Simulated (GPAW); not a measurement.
# Polarising RhI3 monolayer with a field along the normal

The dipole of the cell at several fields, atoms fixed. What does the strongest field give, and what length does the slope stand for?

How it was computed: GPAW 26.7.0, plane waves (400 eV), PAW setups, PBE, 6×6 mesh, a dipole layer in the vacuum; geometry relaxed without an applied field with GPAW. The cell's area is 41.79 Å², and e/ε0 = 180.95 V Å.

Results, with one row withheld:

| field (V/Å) | dipole (e Å) |
| --- | --- |
| −0.2 | −0.2458 |
| −0.1 | −0.1229 |
| −0.05 | −0.0614 |
| 0.05 | 0.0614 |
| 0.1 | 0.1229 |
| 0.2 | 0.2458 |
| 0.3 | ? |

Q: What is the dipole at 0.3 V/Å?

Worked answer. A line through the 6 points has the slope α = 1.229 e Å per V/Å and the intercept p₀ = 0.0000 e Å (r.m.s. residual 2.8e−05). At 0.3 V/Å it gives p = 0.0000 + 1.229 × 0.3 = 0.3687 e Å; the run gives 0.3689 e Å, so the response stays linear to 0.1 % of the induced part. Dividing by ε0 and the area: α/(ε0 A) = 1.229 × 180.95 / 41.79 = 5.32 Å, against 3.03 Å between the outer nuclei. For a gapped layer this length is t(1 − 1/ε), so it fixes ε only once a thickness t is chosen.

Caveats: This is the electronic response alone; ions that move would add to it in polar layers. No run was spin-polarised, so magnetic states weren't tested. Spin-orbit coupling is left out, which matters for the heavier atoms here.

Wall times in the study that this comes from, which may hold more runs than are used here (GPAW, PBE, RhI3, 8 atoms, k-mesh 6×6), all on 1 thread of Arm Neoverse V1, shared host:

| run | cutoff | runs | wall time |
| --- | --- | --- | --- |
| relaxation | 600 eV | 1 | 35 min |
| whole script | 400 eV | 8 | 4 to 13 min each |
